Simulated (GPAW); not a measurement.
# CN in line between two Ru chains: current against bias, fitted and tested on a withheld row

System: CN in line between two Ru chains, 16 Ru, 1 C and 1 N in the cell. Cell as run: a = 9.000, b = 9.000, c = 38.373 Å, angles 90.0, 90.0, 90.0°, 18 atoms. From the study “CN in line between two Ru chains: relaxation, then transmission at several levels”.

Method: GPAW LCAO, PAW setups; relaxation of the junction within the symmetry of its start, lead ends held; GPAW LCAO, PAW setups; Landauer transmission from Green's functions with principal layers (ASE), zero bias (GPAW 26.7.0). Settings shared by all rows: DZP basis, PBE, grid spacing 0.18 Å, smearing width 0.1 eV, energies (-2, 2, 0.025) eV, broadening 0.0001 eV, 1×1×2 SCF mesh, 10 k-points along the leads, period 11.25 Å, temperature 300 K. The leads kept an estimated spacing and the cell its length, so the junction may be under some tension or compression. The geometry comes from the orbital basis, which tends to overbind, and kept the symmetry of the start, so a structure of lower symmetry may lie lower. The run had no spin polarisation, so a magnetic state, which chains and small molecules with open shells often have, wasn't tested. The currents use the zero-bias T(E) throughout, which holds only while the bias is small against the distance to the nearest feature.

Current through one cell, from the zero-bias transmission. not self-consistent under bias; the bias window is split evenly.

Computed values, one withheld:

```
bias (V)  current (μA)
     0.1          11.1
     0.2          22.1
     0.5          55.0
       1             ?
     1.5         158.6
       2         207.0
```

**Question.** Fit the rows given and predict the current at bias = 1 V.

**Law.** With a transmission fixed at zero bias and a window split evenly, the current is odd in the bias: the first term is the conductance and the next ones follow the change of the transmission across the window. In symbols, I = c1 V + c3 V³ + c5 V⁵, with current in μA.

**Fit.** Least squares on 5 rows gives c1 = 110.669, c3 = -2.7098 and c5 = 0.22939.

| bias (V) | computed | fit | computed − fit |
| --- | --- | --- | --- |
| 0.1 | 11.1 | 11.06 | 0.04 |
| 0.2 | 22.1 | 22.11 | -0.01 |
| 0.5 | 55.0 | 55.00 | 0.00 |
| 1.5 | 158.6 | 158.60 | 0.00 |
| 2 | 207.0 | 207.00 | 0.00 |

In this fit the linear term is a conductance of 1.43 G₀ (G₀ = 77.48 μS).

**Prediction.** At bias = 1 V the law predicts 108.19 μA. The computed value is 108.1 μA, 0.09 below the prediction (0.1 % of it). The row lies between fitted rows, so this is an interpolation. The miss is 5.2 times the rms residual of the fit, 0.02.

Run time: 9.2 min on 1 thread of Arm Neoverse V1, shared host (GPAW, transmission, PBE, LCAO, Ru16CN, 18 atoms, k-mesh 1×1×2, basis dzp, transverse mesh 1×1).

[Logs are printed without paths, hosts, clocks, repeated set-up lines and the standing remarks that a program may print on its own settings, such as how far it seeks lower states.]

[Hosts, paths, dates, database ids (printed as entryN), source tags and the programs' standing remarks are cut or masked in the printed files.]
